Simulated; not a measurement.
# The MXene Cr3C2 with S ends: bands and core levels, part 2 of 4

Aim: core-level components, unfolded bands and work function of the MXene Cr3C2 with S ends.

DFT, PBEsol, plane-wave PAW, default files, scalar-relativistic.

So far, work function, upper face (eV): step 2 (relaxing the atoms) 5.08.

### 3. Bands by layer

The main run: bands along the zone's path, each state's share in the top and middle regions, the DOS and the planar potential.

The input, input.yaml:

```yaml
crystal:
  lattice:
    - [2.9142187634, 0.0, 0.0]
    - [-1.4571093817, 2.5237874813, 0.0]
    - [0.0, 0.0, 22.8]
  atoms:
    - { symbol: S, position: [0.6666666667, 0.3333333333, 0.6660056064] }
    - { symbol: Cr, position: [0.3333333333, 0.6666666667, 0.5982084168], spin: 3.0 }
    - { symbol: C, position: [0.0, 0.0, 0.5501917404] }
    - { symbol: Cr, position: [0.6666666667, 0.3333333333, 0.5], spin: 3.0 }
    - { symbol: C, position: [0.3333333333, 0.6666666667, 0.4498082596] }
    - { symbol: Cr, position: [0.0, 0.0, 0.4017915832], spin: 3.0 }
    - { symbol: S, position: [0.6666666667, 0.3333333333, 0.3339943936] }
magnetization:
  spin_polarized: true
kpoints:
  mp_grid: { grid: [18, 18, 1] }
scf:
  occupations: { method: fermi_dirac, width: 0.05 }
  n_extra_bands: 8
hamiltonian:
  xc: pbesol
  pseudopotentials: { kind: paw }
output:
  forces: true
  write_potential: true
  volumetric_format: []
  efg: { contact_densities: true }
  dos:
    projected: true
    de: 0.05
    e_range: [-30, 12]
    method: { smearing: { sigma: 0.15, scheme: gaussian } }
  eigenstates:
    kpoints:
      - [0.33333333, 0.33333333, 0.0]
      - [0.31666667, 0.31666667, 0.0]
      - [0.3, 0.3, 0.0]
      - [0.28333333, 0.28333333, 0.0]
      - [0.26666667, 0.26666667, 0.0]
      - [0.25, 0.25, 0.0]
      # [... 40 more points ...]
      - [0.36666667, 0.26666667, 0.0]
      - [0.35, 0.3, 0.0]
    e_range: [-8.0, 4.0]
    unfold:
      supercell_matrix: [[1, 0, 0], [0, 1, 0], [0, 0, 1]]
      layers:
        axis: 3
        edges: [0.158556, 0.4258, 0.4259, 0.574099, 0.574199, 0.841443]
```

Run with:

```
$ dft run input.yaml --threads 4 --pin off --max-ram 12288MiB --backend cpu --events-out ev --progress --plain --runs-dir out
```

Numbers of over 12 decimals in the logs are rounded to 6 here.

Log:

```text
[...]
Crystal: 7 atoms, lattice volume = 167.691 Å³
Basis set: ecut = 420 eV, 3245 PW (Γ), exchange–correlation on 40×40×320 points (8 copies of the dense FFT grid, shifted against one another)
Bands: 39, of which v1, the nominal top of the filled ones, is band 31 counted from 1 (30 counted from 0)
Symmetry: 12 space group operations
[...]
k-points: 37 of 324
[...]
Starting moments: Σ|m| = 9 μB on 3 of 7 sites
[...]
SCF iter   1: F=—  HF=-12329.173367 eV  |F-HF|=—  |Δ(HF+E_count)|=         —  Δρ=1.67e-1 (↑1.67e-1 ↓6.01e-2)  dr2=6.24e1  dr2_m=1.20e1  M=1.322 μB ∫|m|=1.837 μB  β_m=0.30  ethr=3.10e-3  ⟨swp⟩=9.7  Hψ=16964  notcnv=0
[...]
SCF iter  15: F=-12312.276958 eV  HF=-12312.276958 eV  |F-HF|=2.79e-9  |Δ(HF+E_count)|=   6.22e-9  Δρ=1.03e-6 (↑1.03e-6 ↓5.20e-7)  dr2=3.21e-9  dr2_m=4.13e-10  M=1.685 μB ∫|m|=2.056 μB  ethr=3.81e-11  ⟨swp⟩=11.3  Hψ=23157  notcnv=0
SCF 1 converged in 15 iterations: F = -12312.276958 eV  dr2 = 3.21e-9
[...]
NSCF: frozen V_eff on 48 k-points
SCF converged after 15 iterations
Magnetization: 1.6853 μB (31.8426 up, 30.1574 down)
Absolute magnetization: 2.0562 μB (∫|ρ↑−ρ↓|, with the PAW one-centre terms)
[...]
Per-site moments (μB) at R_I (Å): [(-0.023135, 0.942480), (0.348851, 0.828030), (-0.056502, 0.828030), (0.919237, 0.839362), (-0.056502, 0.828030), (0.348851, 0.828030), (-0.023135, 0.942480)]
Free energy (F): -12312.276958 eV
[...]
Internal energy: -12312.218964 eV  (E = F + TS)
E sigma→0 (E₀):  -12312.247961 eV
Entropy (-TS):   -0.057993 eV (-8.285 meV/atom)
Fermi energy:    3.963012 eV
[...]
--- Forces (eV/Å), atoms counted from 1 ---
  atom   1  S     -0.00000000     0.00000000     0.00119499
  atom   2  Cr    -0.00000000     0.00000000    -0.00704219
  atom   3  C     -0.00000000    -0.00000000     0.00479987
  atom   4  Cr     0.00000000    -0.00000000     0.00000000
  atom   5  C      0.00000000     0.00000000    -0.00479987
  atom   6  Cr    -0.00000000    -0.00000000     0.00704219
  atom   7  S      0.00000000    -0.00000000    -0.00119499
  max |Σ_I F_I| component: 3.93e-17 eV/Å
--- PAW observables at the nuclei: V_zz in 10²¹ V/m², potentials from the cell's mean, atoms counted from 1 ---
  atom   1  S  V_zz =    -8.400725   η = 0.0000   by run symmetry: allowed
            electrostatic potential = -1628.301195 V   contact ρ = 19706.001802 e/Å³   contact ρ_s (e/Å³): all electrons -0.080368, valence -0.090802
  atom   2  Cr V_zz =    -2.236904   η = 0.0000   by run symmetry: allowed
[...]
atom   3  C  V_zz =    +0.217667   η = 0.0000   by run symmetry: allowed
[...]
atom   4  Cr V_zz =    +0.817613   η = 0.0000   by run symmetry: allowed
[...]
atom   5  C  V_zz =    +0.217667   η = 0.0000   by run symmetry: allowed
[...]
atom   6  Cr V_zz =    -2.236904   η = 0.0000   by run symmetry: allowed
[...]
atom   7  S  V_zz =    -8.400725   η = 0.0000   by run symmetry: allowed
[...]
--- Band table (eV; the first three rows and the last of 74) ---
  k-point 0 ↑: bands = [... 27 lower, 2.3936, 2.3936, 3.0415, 3.0415, 3.7924, 3.7924, 5.1128, 5.1128, ... 4 higher]
  k-point 1 ↑: bands = [... 27 lower, 2.3022, 2.3976, 3.0520, 3.0558, 3.7822, 3.7927, 4.9625, 5.1587, ... 4 higher]
  k-point 2 ↑: bands = [... 27 lower, 2.0969, 2.3630, 3.0169, 3.0222, 3.8095, 3.8122, 4.6801, 5.2596, ... 4 higher]
  k-point 36 ↓: bands = [... 27 lower, 0.3946, 4.1314, 4.1314, 4.4133, 4.5436, 4.5436, 4.8345, 5.0071, ... 4 higher]
```

Wall time 31 s (4 threads of Arm Neoverse V1, shared host); peak memory 0.79 GiB; 2 min of CPU time.

This step gave:

```
free energy                                    : -12312.2770 eV
energy at zero smearing                        : -12312.2480 eV
smearing term TS                               : 0.05799 eV
Fermi energy                                   : 3.963 eV
magnetization                                  : 1.685 μB
absolute magnetization                         : 2.056 μB
site moments                                   : -0.02314, 0.3489, -0.05650, 0.9192, -0.05650, 0.3489, -0.02314 μB
zero of energy                                 : Fermi level
share of occupied states in no projected shell : 0.0084 of the occupied states in the window
DOS at the Fermi level                         : 6.947 states/eV/cell
work function, upper face                      : 5.086 eV
work function, lower face                      : 5.086 eV
```

A(k,E), total, spin up over k along the path and E. Zero: Fermi level.

Ten even steps from '_' (0.14 eV⁻¹) to '@' (5.17 eV⁻¹), each cell a mean:
```
__..........::--++**%%%%**####++++++==--::::......::--....__
::------====++++======++****++++====++************++==----::
****++********++++++==----------====++**####**++++****++++**
@@%%##****====----::........::------------++####%%%%%%%%%%@@
%%%%%%##**++++++++++==========++++++++++**######%%%%@@@@%%%%
****++++==------------======--------====++========------++**
....::==++++==----==++******++++++++++==--::::::....::::::..
______....--==++++++==******====--::::::::::::::::::::..____
____________..::++##%%@@%%@@@@%%##++==--::::......__________
__________..::++++****************##**==--------::..________
________..==++========--::----------==++++========--..______
......--++==========--::::::--====--::::::--------**++::....
++++++==++++==++++++==++**++==++##++++==------::::::==++++++
****++**++==++**==::::--------::--++==--====----======++****
--==####++**####++++++::::::==++++**##++++++++++++****++==--
********++====::--================--==----==********##******
========++**::::::....::::::......::::++==::::::::::::======
==++====**++==::::::::::..::::::::::==****----::::------++==
@@**++**++====--....____________..::--------::::::::----**@@
==++++--..__..::..______________..::..::::::::::::::::--====
__....__________....__________..::______..::::::::::::--::__
__________________..::::..::::..__________..::....::::..____
```
Columns: k along the path (Å⁻¹) from 0 to 3.40; rows upwards: E (eV) from -7.7 to 1.92.

A(k,E), total, spin dn over k along the path and E. Zero: Fermi level.

Ten even steps from '_' (0.12 eV⁻¹) to '@' (5.23 eV⁻¹), each cell a mean:
```
++======++++==++++++++++==++==--==++++++++++++++++++==--==++
==++**##****##**========++====++======**##%%########**++====
%%%%##**++++==++**************++++++====++**##%%%%@@@@@@%%%%
@@%%**++====++++++++++++++++++++++++****##**++++++++**##@@@@
++++**++==--------::::::::::::::::--==--::::::::----::::==++
....::==++++==----==++++++++++++++==----::::::::......::::..
________..::--==++++++##%%##++--::..................::..____
____________....::++%%%%%%%%%%##++--::::::::::::::..________
____________..::++****======********++----::::::..__________
__________..--++==++------------====++====--------..________
______..::========----......------------========++==..______
....::==++++++==**++====--====++++==--::::::::::::++++--::..
****++==++==--++==----==++==----++++==++++====----::==++****
********++++##**==------::----::--++++============++++++****
--==**##**++**++==++**======++**++++**====++**######%%**==--
##****++====--::::::::::::::::::--::----::----------==**####
--====--==**----......::::::......::--++==::........::--==--
++++====**++++--::::::......::::::::==++**----::::::----++++
@@**++**==----::..______________..::--------::::::::----++@@
::====::..____..::______________..::....::::........::--==--
________________..::..______..::..______..::::::::::----..__
____________________..::::::..____________..::::::::::______
```
Columns: k along the path (Å⁻¹) from 0 to 3.40; rows upwards: E (eV) from -7.7 to 1.92.

A(k,E), top over k along the path and E. Zero: Fermi level.

Values in eV⁻¹, 12 rows by 16 columns, each cell a mean:
```
0.86 1.01 1.34 1.71 1.82 1.94 1.82 1.97 1.82 1.75 1.72 1.65 1.62 1.46 1.01 0.87
2.86 2.49 2.19 2.01 1.96 1.64 1.41 1.43 1.69 1.89 2.11 2.37 2.42 2.66 2.86 2.90
2.33 2.24 1.81 1.45 1.25 1.14 1.17 1.15 1.22 1.46 1.50 1.44 1.51 1.60 1.82 2.28
0.46 0.71 1.22 1.38 1.42 1.97 2.49 2.24 1.57 1.11 0.90 0.80 0.81 0.66 0.69 0.47
0.16 0.19 0.31 0.79 2.00 2.55 2.19 2.43 2.59 1.95 1.45 1.17 0.96 0.53 0.24 0.16
0.21 0.28 0.79 1.97 2.00 1.51 1.25 1.34 1.56 1.79 1.87 1.71 1.66 1.40 0.35 0.22
1.53 1.69 2.11 1.69 1.60 1.43 1.63 1.48 1.67 1.40 1.16 1.16 1.21 1.68 2.00 1.54
1.65 2.13 1.87 1.73 1.41 1.17 1.01 1.14 1.08 1.68 1.27 1.39 1.40 1.60 1.90 1.65
1.82 1.69 1.41 1.35 0.92 0.78 0.72 0.72 0.96 1.11 1.25 1.04 1.13 1.17 1.63 1.83
1.66 1.31 1.90 1.30 0.75 0.70 0.72 0.71 0.68 0.97 1.81 1.02 0.57 0.59 0.82 1.62
1.68 1.49 0.63 0.49 0.53 0.20 0.14 0.16 0.35 0.63 0.67 1.14 0.83 0.87 1.24 1.65
0.20 0.19 0.11 0.09 0.26 0.52 0.48 0.51 0.42 0.13 0.15 0.66 0.99 1.04 0.76 0.24
```
Columns: k along the path (Å⁻¹) from 0 to 3.40; rows upwards: E (eV) from -7.7 to 1.92.

A(k,E), middle over k along the path and E. Zero: Fermi level.

Ten even steps from '_' (0.12 eV⁻¹) to '@' (4.10 eV⁻¹), each cell a mean:
```
====------------====++##****++====++++============++++--====
====++**++++====------++**++==------==**############**++====
****++========--==++++++++++====------==++++********++++****
++++======----======================--==========++++++++++++
++****++====--======----------============++**********++++++
==========----------------------================--::::--====
....::::--------====--==++==----------::::..........::::....
________..::::------++**####++==--::......::::::::::..______
______________..::==**##**##**++==--::..........____________
____________....::--==========--------::::........__________
________....::::------::....----::..::::::::::::::..________
____..::::::----++++--::::::--++==--::::..........::::..____
::::--::------**++==--======--==****++++==------::::::::::::
##**++====++####++------::------==**++==++============++**##
--==++**##%%%%########**++++##%%####%%****####%%%%%%##++==--
##****%%**==--::--====++**++======--------++****####%%%%**##
==++**++====::::::....::::::......::::--==--::::::----**++==
==**++==++**++--::::::........::::--==**++============++**==
@@++==****++++--..______________..::==--::--::::::::----++@@
==++++--......::::______________..::..::::............::====
__....__________..::..______..::::______::::..........--::__
____________________::::::::::..__________::::....::::..____
```
Columns: k along the path (Å⁻¹) from 0 to 3.40; rows upwards: E (eV) from -7.7 to 1.92.

Peaks of A(k,E) at the labelled points: for each region the eleven nearest the zero at most, each over 6 % of that point's highest, less those above the energy where the solved bands run out; weight and spread sum the levels within three half widths or 0.3 eV, so near peaks share levels. Peaks of the spectral function, the first 40 of 81 rows:

```csv
point,weight on,E (eV),A (1/eV),weight near the peak,rms spread of levels (eV)
K,total,-6.16,13.15,10,0.115
K,total,-4.92,8.721,6,0.106
K,total,-3.66,8.159,8,0.205
K,total,-0.3,6.36,7,0.247
K,total,0.22,9.965,12,0.332
K,total,0.5,10.42,13,0.314
K,total,0.94,8.155,9,0.233
K,total,1.66,4.338,2,0
K,top,-6.12,4.215,2.995,0.097
K,top,-4.9,2.586,1.685,0.094
K,top,-3.62,3.37,2.694,0.183
K,top,0.22,3.737,4.184,0.291
K,top,0.52,3.921,4.643,0.291
K,top,1.66,0.933,0.352,0
K,middle,-6.26,5.376,4.006,0.109
K,middle,-4.98,3.613,2.626,0.113
K,middle,-4,3.472,2.607,0.128
K,middle,-0.32,3.096,2.561,0.237
K,middle,0.22,2.486,3.626,0.359
K,middle,0.46,2.613,3.708,0.341
K,middle,0.98,3.346,2.873,0.248
K,middle,1.66,2.471,1.295,0
Γ,total,-4.62,5.181,4,0.128
Γ,total,-3.52,7.642,6,0.141
Γ,total,-2.04,6.274,9,0.322
Γ,total,-1.54,9.82,10,0.339
Γ,total,-1,9.193,12,0.365
Γ,total,-0.6,6.074,9,0.346
Γ,total,-0.2,5.091,4,0.195
Γ,total,0.6,4.841,6,0.257
Γ,total,1.14,7.976,9,0.373
Γ,total,1.6,6.912,12,0.437
Γ,top,-4.6,0.902,0.588,0.128
Γ,top,-3.52,2.672,2.124,0.139
Γ,top,-2.16,1.873,2.1,0.319
Γ,top,-2.08,1.875,2.697,0.341
Γ,top,-1.52,2.812,3.631,0.377
Γ,top,-0.98,3.16,4.017,0.372
Γ,top,-0.58,2.354,3.167,0.316
Γ,top,0.62,1.125,1.741,0.223
```

(Continued in part 3 of 4.)

[Logs are printed without paths, hosts, clocks, repeated set-up lines and the standing remarks that a program may print on its own settings, such as how far it seeks lower states.]

[Hosts, paths, dates, database ids (printed as entryN), source tags and the programs' standing remarks are cut or masked in the printed files.]

[Maps of the electrostatic potential energy from the program leave out the sawtooth potential of an applied field or a dipole correction, so their vacuum need not be flat; work functions include it.]
